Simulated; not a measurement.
**One crystal, many levels of theory: BiAs (buckled honeycomb monolayer)**

Wanted: a ladder of band gaps for BiAs (buckled honeycomb monolayer), from density functionals to G0W0.

Main program and level: unnamed code; density functionals, hybrids and G0W0, plane waves, PAW.

### Step 1. Starting point

The cell holds 2 atoms: 1 As and 1 Bi. Cell: a = 3.930 Å, b = 3.930 Å, c = 26.300 Å, α = 90.0°, β = 90.0°, γ = 120.0°. Vacuum lies along c.

The structure was relaxed with PBEsol. The runs that relaxed it are not among those shown. Spin-orbit coupling is left out unless a step names it. The Coulomb interaction is cut off across the vacuum.

The logs state that the PAW files were generated under PBE.

### Step 2. PBEsol on the 6×6×1 mesh

Levels along a band path and on the mesh show where this functional puts the band edges.

This step: DFT, PBEsol, plane waves, PAW; PAW set soft_1.

input.yaml

```yaml
crystal:
  lattice:
    - [3.9304314177, 0.0, 0.0]
    - [-1.9652157088, 3.4038534556, 0.0]
    - [0.0, 0.0, 26.3]
  atoms:
    - { symbol: As, position: [0.3333333333, 0.6666666667, 0.4706278333] }
    - { symbol: Bi, position: [0.6666666667, 0.3333333333, 0.5293721667] }
  periodic: [true, true, false]
kpoints:
  mp_grid: { grid: [6, 6, 1] }
  band_path:
    path:
      - [0, 0, 0]
      - [0.5, 0, 0]
      - [0.3333333333333, 0.3333333333333, 0]
      - [0, 0, 0]
    npoints: 10
hamiltonian:
  xc: pbesol
  pseudopotentials: { kind: paw, paw: { folder: soft_1 }, xc_functional: pbe }
scf:
  occupations: { method: fermi_dirac, width: 0.02 }
  n_extra_bands: 4
output:
  eigenvalues: true
  forces: true
  stress: true
  write_density: true
  write_potential: true
  elf: true
  volumetric_format: npy
```

Command:

```console
> dft run input.yaml --threads 4 --pin off --max-ram 17510MiB --backend cpu --events-out ev --progress --plain --runs-dir out
```

Numbers of over 12 decimals in the logs are rounded to 6 here.

The program printed:

```text
scf.n_extra_bands = 4 over 15 filled bands (N_el = 30.0): the run solves 19 bands
Engine: dft, x86_64-unknown-linux-gnu
Pseudopotentials: kind: paw
Pseudopotential: As, paw, valence charge 15, recommended cutoff 420 eV (normal), soft_1/As.paw
Pseudopotential: Bi, paw, valence charge 15, recommended cutoff 420 eV (normal), soft_1/Bi.paw
Functional definition: PBEsol
  exchange = pbesol_x
  correlation = pbesol_c
Crystal: 2 atoms, lattice volume = 351.858 Å³
Basis set: ecut = 420 eV, 6951 PW (Γ), exchange–correlation on 54×54×360 points (8 copies of the dense FFT grid, shifted against one another)
Bands: 19, of which v1, the nominal top of the filled ones, is band 15 counted from 1 (14 counted from 0)
Symmetry: 6 space group operations
Space group: P3m1 (ITA 156), of the structure as read, at distance tolerance 7.1e-5 Å
k-points: 7 of 36 (time reversal used)
Non-local potential: As, projectors of the file, l = 0: 2, l = 1: 2, l = 2: 3, l = 3: 1
Non-local potential: Bi, projectors of the file, l = 0: 2, l = 1: 2, l = 2: 2, l = 3: 1
PAW form: soft (Blöchl's): semilocal exchange-correlation on the pseudo side does not see the compensation charge
PAW frozen core: As, regenerated for the run's functional, and the local potential with it (the file was generated under x = pbe(κ = 0.804, μ = 0.219515), c = pbe(β = 0.066725))
PAW frozen core: Bi, regenerated for the run's functional, and the local potential with it (the file was generated under x = pbe(κ = 0.804, μ = 0.219515), c = pbe(β = 0.066725))
PAW one-centre angular grid: As, 590 points (default); XC on 64 Gauss nodes
PAW one-centre angular grid: Bi, 590 points (default); XC on 64 Gauss nodes
Initial density: superposition of atomic densities (neutral atoms: chi_scale 0, normalization atom)
Initial wavefunctions: pseudopotential atomic-orbital guess
Functional: x = pbesol(κ = 0.804, μ = 0.123457), c = pbesol(β = 0.046)
SCF iter   1: F=—  HF=-17057.313429 eV  |F-HF|=—  |Δ(HF+E_count)|=         —  Δρ=1.10e-2  dr2=1.63e0  ethr=3.10e-3  ⟨swp⟩=13.6  Hψ=1126  notcnv=0
preconditioner: auto → none  [insulator: Δε(μ)=1.420 eV  Ē_g=9.041 eV  σ=0.020 eV  W_gap=1.00  n_scr=14 (ndim 8)  ℏωp=6.3 eV  f_vac=0.769  D(μ)=0.00/eV (n_scr^D=0)  ε∞_Penn≈1.5]
SCF iter   2: F=—  HF=-17058.738603 eV  |F-HF|=—  |Δ(HF+E_count)|=    1.43e0  Δρ=1.88e-2  dr2=1.63e1  ethr=3.10e-3  ⟨swp⟩=5.4  Hψ=388  notcnv=0  recentre
SCF iter   3: F=—  HF=-17057.143208 eV  |F-HF|=—  |Δ(HF+E_count)|=    1.60e0  Δρ=6.87e-3  dr2=4.49e-1  ethr=3.10e-3  ⟨swp⟩=4.6  Hψ=458  notcnv=0
SCF iter   4: F=—  HF=-17057.082773 eV  |F-HF|=—  |Δ(HF+E_count)|=   6.04e-2  Δρ=3.31e-3  dr2=3.16e-2  ethr=1.50e-3  ⟨swp⟩=3.0  Hψ=211  notcnv=0
SCF iter   5: F=—  HF=-17057.076843 eV  |F-HF|=—  |Δ(HF+E_count)|=   5.93e-3  Δρ=3.90e-4  dr2=2.29e-3  ethr=1.05e-4  ⟨swp⟩=4.4  Hψ=272  notcnv=0
SCF iter   6: F=—  HF=-17057.076432 eV  |F-HF|=—  |Δ(HF+E_count)|=   4.11e-4  Δρ=2.30e-4  dr2=8.05e-5  ethr=7.64e-6  ⟨swp⟩=3.1  Hψ=263  notcnv=0
SCF iter   7: F=—  HF=-17057.076459 eV  |F-HF|=—  |Δ(HF+E_count)|=   2.68e-5  Δρ=8.31e-5  dr2=1.13e-5  ethr=2.68e-7  ⟨swp⟩=2.7  Hψ=272  notcnv=0
SCF iter   8: F=—  HF=-17057.076463 eV  |F-HF|=—  |Δ(HF+E_count)|=   4.13e-6  Δρ=1.32e-5  dr2=6.93e-7  ethr=3.76e-8  ⟨swp⟩=2.9  Hψ=241  notcnv=0
SCF iter   9: F=—  HF=-17057.076463 eV  |F-HF|=—  |Δ(HF+E_count)|=   3.33e-8  Δρ=3.77e-6  dr2=1.02e-7  ethr=3.33e-10  ⟨swp⟩=18.9  Hψ=1308  notcnv=0
SCF iter  10: F=-17057.076463 eV  HF=-17057.076463 eV  |F-HF|=2.44e-10  |Δ(HF+E_count)|=   6.74e-9  Δρ=5.51e-7  dr2=1.54e-9  ethr=3.33e-10  ⟨swp⟩=11.6  Hψ=903  notcnv=0
SCF 1 converged in 10 iterations: F = -17057.076463 eV  dr2 = 1.54e-9
[...]
NSCF: frozen V_eff on 31 k-points
SCF converged after 10 iterations
Free energy (F): -17057.076463 eV
Harris-Foulkes:  -17057.076463 eV  (|F-HF|=2.44e-10)
Internal energy: -17057.076463 eV  (E = F + TS)
E sigma→0 (E₀):  -17057.076463 eV
Fermi energy:    -4.203141 eV
--- Per-component energies (eV) ---
  E_band       = -768.431548
  E_kinetic    = 350.995886
  E_local      = -37045.641732  (includes V_loc(G=0)·N_el)
  E_nonlocal   = 18.478308
  E_hartree    = 18259.933583
  E_xc         = -218.948672
  E_vxc        = -202.698647  (∫ρ·V_xc dr)
  E_paw        = -12480.953305  (= ΣΔE_a)
  E_vpaw       = -409.434793  (= ΣTr[D̂ρ^β])
  E_aug_tail   = 0.000205  (compensation charges beyond the density's cutoff)
  E_ewald      = 14058.003040
  E_core_change = 1.056224  (= ΣΔE_core)
  E_smearing   = -0.000000  (= −TS)
  E_closure    = -0.000000  (closes the sum)
  Σ components = -17057.076463   (vs F -17057.076463, Δ=0.00e0)
--- Forces (eV/Å), atoms counted from 1 ---
  atom   1  As    -0.00000000     0.00000000    -0.00426026
  atom   2  Bi     0.00000000     0.00000000     0.00426252
  max |Σ_I F_I| component: 2.26e-6 eV/Å
--- 2D stress c σ (N/m, compression-positive) ---
        0.009783      -0.000000       0.000000
       -0.000000       0.009783       0.000000
        0.000000       0.000000       0.000000
  P = ½ c Tr σ = 0.0098 N/m
--- Band table (eV; the first three rows and the last of 7) ---
  k-point 0: bands = [... 11 lower, -12.5389, -5.4841, -4.7689, -4.7689, -3.6510, -1.4671, -1.4671, -0.7593]
  k-point 1: bands = [... 11 lower, -12.5989, -6.7059, -5.3841, -5.3180, -3.0379, -1.5828 (-1.5828°), -1.0388, -0.3206]
  k-point 2: bands = [... 11 lower, -13.1745, -8.0513, -6.0885, -5.7855, -3.5323, -1.5205, -0.7854, 0.4917]
  k-point 6: bands = [... 11 lower, -14.5921, -8.5582, -6.8718, -6.7284, -3.1695, -1.3249, -0.7135, 2.2115]
  ° read free of the cell's end (the report's vacuum.weakly_bound_levels)
```

The job ended after 2.1 s (4 threads of Intel Xeon 6975P-C (Granite Rapids), shared host; peak memory 0.63 GiB).

In the SCF lines HF is the Harris–Foulkes energy and dr2 the Hartree energy of the density residual, in eV; the loop may stop once dr2 is under the threshold and the program's other checks hold. Hψ counts applications of the Hamiltonian.

This step gave:

* filled bands: 15
* gap: 1.118 eV
* valence top at: Γ
* conduction bottom at: Γ
* least direct gap: 1.118 eV
* cell height: 26.3 Å
* thickness between outer atoms: 1.545 Å
* ionisation potential (top face): 4.297 eV
* electron affinity (top face): 3.179 eV

Over mesh and path the gap is 1.118 eV, direct, at k = Γ.

### Step 3. PBEsol+SOC on the 6×6×1 mesh

This run has two-component orbitals with spin-orbit coupling.

This step: DFT, PBEsol with spin-orbit coupling, plane waves, PAW; PAW set soft_1.

Edit input.yaml of step 2 so:

```diff
@@ -20,6 +20,9 @@
   xc: pbesol
-  pseudopotentials: { kind: paw, paw: { folder: soft_1 }, xc_functional: pbe }
+  pseudopotentials: { kind: paw_fr, paw: { folder: soft_1 }, xc_functional: pbe }
 scf:
   occupations: { method: fermi_dirac, width: 0.02 }
-  n_extra_bands: 4
+  n_extra_bands: 8
+magnetization:
+  noncollinear: true
+  spin_orbit: true
 output:
```

The program printed:

```text
[...]
non-collinear run that drives no moment, with spin-orbit: no starting moment large enough to seed its density (crystal.atoms[].spin), no starting occupations that ask for one, no magnetisation constraint and no magnetic field, so the semilocal B_xc is pinned to zero
Crystal: 2 atoms, lattice volume = 351.858 Å³
Basis set: ecut = 420 eV, 6951 PW (Γ), exchange–correlation on 54×54×360 points (8 copies of the dense FFT grid, shifted against one another)
Bands: 38, of which v1, the nominal top of the filled ones, is band 30 counted from 1 (29 counted from 0)
Symmetry: 6 space group operations + 6 with time reversal
[...]
k-points: 7 of 36 (time reversal used)
Projection manifold: j_resolved (fully-relativistic pseudo-atomic orbitals)
[...]
--- Forces (eV/Å), atoms counted from 1 ---
  atom   1  As     0.00000000    -0.00000000    -0.04940461
  atom   2  Bi     0.00000000     0.00000000     0.04941144
  max |Σ_I F_I| component: 6.83e-6 eV/Å
--- 2D stress c σ (N/m, compression-positive) ---
        0.192644      -0.000000       0.000000
       -0.000000       0.192644       0.000000
        0.000000       0.000000       0.000000
  P = ½ c Tr σ = 0.1926 N/m
--- Band table (eV; the first three rows and the last of 7) ---
  k-point 0: bands = [... 26 lower, -4.8708, -4.8708, -4.4489, -4.4489, -3.6906, -3.6906, -2.0240 (-2.0240°), -2.0240 (-2.0240°), ... 4 higher]
  k-point 1: bands = [... 26 lower, -5.8709, -5.4824, -5.0395, -5.0348, -3.1691, -3.0201, -2.0215 (-2.0215°), -1.4025 (-1.4025°), ... 4 higher]
  k-point 2: bands = [... 26 lower, -6.5514, -6.1538, -5.6040, -5.5177, -3.6767, -3.3538, -1.8430, -1.3105, ... 4 higher]
  k-point 6: bands = [... 26 lower, -7.4437, -6.6251, -6.6177, -6.5537, -3.3610, -2.9483, -1.6797, -1.0578, ... 4 higher]
  ° read free of the cell's end (the report's vacuum.weakly_bound_levels)
[key lines of the parts left out:]
SCF converged after 9 iterations
Magnetization: |M| = 0.0000 μB,  M = (+0.0000, +0.0000, +0.0000) μB
Free energy (F): -17098.089151 eV
Fermi energy:    -4.078906 eV
```

Wall time 10 s (4 threads); peak memory 1.4 GiB; 39 s of CPU time.

Numbers from this step:

```yaml
filled_bands: 30
gap: 0.7480 eV
valence_top_at: Γ
conduction_bottom_at: k = (0.300, 0.000, 0.000)
least_direct_gap: 0.7584 eV
cell_height: 26.3 Å
thickness_between_outer_atoms: 1.545 Å
ionisation_potential_top_face: 3.983 eV
electron_affinity_top_face: 3.235 eV
```

Over mesh and path the gap is 0.748 eV, from k = Γ to k = (0.300, 0.000, 0.000). The least direct gap found is 0.758 eV, at k = Γ. On the 6×6×1 mesh alone the same run gives 0.758 eV, so that mesh misses an edge of PBEsol+SOC: 0.758 − 0.748 = +0.010 eV. PBEsol+SOC against PBEsol: 0.748 − 1.118 = −0.370 eV. Mesh, set of files and cutoff are the same, but the conduction bottom lies at another k point, so this need not be the shift of one pair of states.

### Step 4. r2SCAN on the 6×6×1 mesh

r2SCAN is a meta-GGA: it depends on the kinetic-energy density as well as on the density and its gradient.

This step: DFT, r2SCAN, plane waves, PAW; PAW set soft_1.

input.yaml, the sections that differ from step 3:

```yaml
kpoints:
  mp_grid: { grid: [6, 6, 1] }
  band_path:
    path: [[0.0, 0.0, 0.0], [0.5, 0.0, 0.0], [0.3333333333, 0.3333333333, 0.0]]
    npoints: 1
hamiltonian:
  xc: r2scan
  pseudopotentials: { kind: paw, paw: { folder: soft_1 } }
scf:
  occupations: { method: fixed }
  n_extra_bands: 4
# crystal, output: as in step 3
# magnetization: removed
```

The program printed:

```text
[...]
Crystal: 2 atoms, lattice volume = 351.858 Å³
Basis set: ecut = 500 eV, 8945 PW (Γ), exchange–correlation on 120×120×768 points (64 copies of the dense FFT grid, shifted against one another)
Bands: 19, of which v1, the nominal top of the filled ones, is band 15 counted from 1 (14 counted from 0)
Symmetry: 6 space group operations
[...]
k-point 1: bands = [... 11 lower, -12.9419, -6.8857, -5.5594, -5.5115, -2.8946, -1.3783 (-1.3783°), -0.9532, -0.1364]
  k-point 2: bands = [... 11 lower, -13.5511, -8.2905, -6.3115, -5.9601, -3.4037, -1.3114, -0.6735, 0.7372]
  k-point 6: bands = [... 11 lower, -15.1032, -8.7946, -7.0810, -6.9553, -3.0547, -1.1356, -0.5383, 2.5931]
  ° read free of the cell's end (the report's vacuum.weakly_bound_levels)
[key lines of the parts left out:]
SCF converged after 9 iterations
Free energy (F): -17277.685552 eV
Fermi energy:    -4.946471 eV
P = ½ c Tr σ = 0.4752 N/m
```

It took 3.5 s on 4 threads; peak memory 1.2 GiB; 13 s of CPU time.

Numbers from this step:

- gap: 1.517 eV
- valence top at: Γ
- conduction bottom at: Γ
- least direct gap: 1.517 eV
- ionisation potential (top face): 4.404 eV
- electron affinity (top face): 2.886 eV

Over mesh and listed points the gap is 1.517 eV, direct, at k = Γ. r2SCAN against PBEsol: 1.517 − 1.118 = +0.399 eV. The runs also differ in plane-wave cutoff (420 eV and 500 eV), so how much of this comes from the functional alone is not known. The program's warnings for this run: xc potential rough in thin density.

### Step 5. HSE06 on the 3×3×1 mesh

HSE06 mixes in a quarter of exact exchange at short range.

This step: DFT, HSE06, plane waves, PAW; PAW set soft_1.

Edit input.yaml of step 4 so:

```diff
@@ -10,3 +10,3 @@
 kpoints:
-  mp_grid: { grid: [6, 6, 1] }
+  mp_grid: { grid: [3, 3, 1] }
   band_path:
@@ -15,3 +15,3 @@
 hamiltonian:
-  xc: r2scan
+  xc: hse06
   pseudopotentials: { kind: paw, paw: { folder: soft_1 } }
@@ -20,6 +20,5 @@
   n_extra_bands: 4
+  convergence: { dr2_threshold: 1.0e-10 }
 output:
   eigenvalues: true
-  forces: true
-  stress: true
   write_density: true
```

The program printed:

```text
[...]
davidson cushion auto → on  (no smearing: the cushion is to keep the highest requested band from converging to the state above it; pin scf.eigensolver.cushion to override)
Crystal: 2 atoms, lattice volume = 351.858 Å³
Basis set: ecut = 420 eV, 6951 PW (Γ)
Bands: 19, of which v1, the nominal top of the filled ones, is band 15 counted from 1 (14 counted from 0)
Symmetry: 6 space group operations
[...]
k-points: 3 of 9 (time reversal used)
[...]
Internal energy: -17259.492610 eV  (E = F + TS)
E sigma→0 (E₀):  -17259.492610 eV
Fermi energy:    -4.915990 eV
[...]
--- Band table (eV) ---
  k-point 0: bands = [... 11 lower, -13.2280, -5.6093, -4.9160, -4.9160, -3.0706, -0.8880, -0.8880, -0.7289]
  k-point 1: bands = [... 11 lower, -13.9201, -8.4341, -6.3455, -5.9612, -3.0613, -0.9554, -0.1519, 0.5921]
  k-point 2: bands = [... 11 lower, -15.6065, -8.9603, -7.1806, -7.0094, -2.6972, -0.7422, -0.1058, 2.5283]
  the weakly bound empty levels are not read free of the cell's end (exact_exchange)
[key lines of the parts left out:]
Free energy (F): -17259.492610 eV
```

Elapsed: 12 s, on 4 threads; peak memory 1 GiB.

Numbers from this step:

- gap: 1.845 eV
- valence top at: Γ
- conduction bottom at: Γ
- least direct gap: 1.845 eV
- ionisation potential (top face): 4.400 eV
- electron affinity (top face): 2.554 eV
- exact-exchange fraction: 0.25

Over mesh and listed points the gap is 1.845 eV, direct, at k = Γ. HSE06 against PBEsol: 1.845 − 1.118 = +0.727 eV. The runs also differ in mesh (6×6×1 and 3×3×1), so how much of this comes from the functional alone is not known. The program's warnings for this run: xc potential rough in thin density.

### Step 6. PBE0 on the 3×3×1 mesh

PBE0 mixes in a quarter of exact exchange at all distances.

This step: DFT, PBE0, plane waves, PAW; PAW set soft_1.

input.yaml, the sections that differ from step 5:

```yaml
hamiltonian:
  xc: pbe0
  pseudopotentials: { kind: paw, paw: { folder: soft_1 } }
scf:
  occupations: { method: fixed }
  n_extra_bands: 4
output:
  eigenvalues: true
# crystal, kpoints: as in step 5
```

The program printed:

```text
[...]
Crystal: 2 atoms, lattice volume = 351.858 Å³
Basis set: ecut = 420 eV, 6951 PW (Γ)
Bands: 19, of which v1, the nominal top of the filled ones, is band 15 counted from 1 (14 counted from 0)
Symmetry: 6 space group operations
[...]
k-points: 3 of 9 (time reversal used)
[...]
Internal energy: -17256.359076 eV  (E = F + TS)
E sigma→0 (E₀):  -17256.359076 eV
Fermi energy:    -5.271072 eV
[...]
--- Band table (eV) ---
  k-point 0: bands = [... 11 lower, -13.6451, -5.9482, -5.2711, -5.2711, -2.7284, -0.5457, -0.5281, -0.5281]
  k-point 1: bands = [... 11 lower, -14.3341, -8.8237, -6.7136, -6.3196, -2.7218, -0.5989, 0.2159, 0.8130]
  k-point 2: bands = [... 11 lower, -16.0353, -9.3508, -7.5582, -7.3820, -2.3576, -0.3785, 0.2634, 2.8559]
  the weakly bound empty levels are not read free of the cell's end (exact_exchange)
[key lines of the parts left out:]
Free energy (F): -17256.359076 eV
```

The job ended after 11 s (4 threads; peak memory 1 GiB; 37 s of CPU time).

This step gave:

```yaml
gap: 2.543 eV
valence_top_at: Γ
conduction_bottom_at: Γ
least_direct_gap: 2.543 eV
ionisation_potential_top_face: 4.753 eV
electron_affinity_top_face: 2.211 eV
exact_exchange_fraction: 0.25
```

Over mesh and listed points the gap is 2.543 eV, direct, at k = Γ. PBE0 against HSE06: 2.543 − 1.845 = +0.698 eV, with the same mesh, files and cutoff, and both edges at the same k points.

### Step 7. G0W0@PBEsol, 6×6×1 mesh, 682 empty bands, screening to 90 eV, PAW set soft_1 files

G0W0 replaces the xc potential by a self-energy built once from the orbitals of the start. Levels are corrected in the window of bands that the input names, at points of the mesh.

This step: G0W0 on PBEsol, plane waves, PAW; PAW set soft_1.

input.yaml

```yaml
crystal:
  lattice:
    - [3.9304314177, 0.0, 0.0]
    - [-1.9652157088, 3.4038534556, 0.0]
    - [0.0, 0.0, 26.3]
  atoms:
    - { symbol: As, position: [0.3333333333, 0.6666666667, 0.4706278333] }
    - { symbol: Bi, position: [0.6666666667, 0.3333333333, 0.5293721667] }
  periodic: [true, true, false]
kpoints:
  mp_grid: { grid: [6, 6, 1] }
hamiltonian:
  xc: pbesol
  pseudopotentials: { kind: paw, paw: { folder: soft_1 }, xc_functional: pbe }
scf:
  occupations: { method: fixed }
  convergence: { dr2_threshold: 1.0e-10 }
gw:
  n_empty_bands: 682
  ecut_chi: 90.0
  qp_bands: [v2, c2]
  qp_kpoints: band_edges
  screening: { model: contour_deformation }
```

The program printed:

```text
[...]
Crystal: 2 atoms, lattice volume = 351.858 Å³
Basis set: ecut = 420 eV, 6951 PW (Γ)
Bands: 19, of which v1, the nominal top of the filled ones, is band 15 counted from 1 (14 counted from 0)
Symmetry: 6 space group operations
[...]
k-points: 7 of 36 (time reversal used)
[...]
1    17     -1.5827    -8.1423    -3.5341   -11.9821  0.7023    -1.2690    -1.2770  root
[...]
6    14     -6.8719   -14.9848     1.8127   -12.7530  0.6318    -7.3079    -7.2910  root
     6    15     -6.7284   -14.9004     1.6210   -12.8121  0.6570    -7.2153    -7.1957  root
     6    16     -3.1696    -7.4370    -3.1594   -10.8483  0.6980    -2.9133    -2.9177  root
     6    17     -1.3249    -7.3815    -3.8773   -11.5136  0.6522    -1.0645    -1.0702  root
[key lines of the parts left out:]
SCF converged after 13 iterations
Free energy (F): -17057.076472 eV
Fermi energy:    -4.768903 eV
```

It took 3.6 min on 4 threads; peak memory 8.3 GiB.

This step gave:

```
bands summed                                    : 697
plane waves in the screening matrix             : 611
G0W0 gap over the corrected points              : 1.830 eV
k of the valence top                            : 0, 0, 0
k of the conduction bottom                      : 0, 0, 0
starting gap on the mesh                        : 1.118 eV
Z at the valence top                            : 0.6884
Z at the conduction bottom                      : 0.7116
least direct G0W0 gap over the corrected points : 1.830 eV
```

Over 6 of 7 irreducible mesh points the G0W0 gap is 1.830 eV, direct, at k = Γ. The PBEsol gap of this run on the mesh is 1.118 eV. The two states that bound the G0W0 gap lie that far apart at the start, so the correction of the gap is 1.830 − 1.118 = +0.712 eV.

(Continued in part 2 of 2.)

[Paths, hosts, dates, memory and timing lines, banners, echoed tables and standing remarks are left out of the program output.]

[Logs are printed without paths, hosts, clocks, repeated set-up lines and the standing remarks that a program may print on its own settings, such as how far it seeks lower states.]

[Runs of the session that timed out or met a known fault of the program may be left out.]

[Cells called generated may have been cut or substituted from an entry of the Crystallography Open Database or the Materials Project.]

[Hosts, paths, dates, database ids (printed as entryN), source tags and the programs' standing remarks are cut or masked in the printed files.]
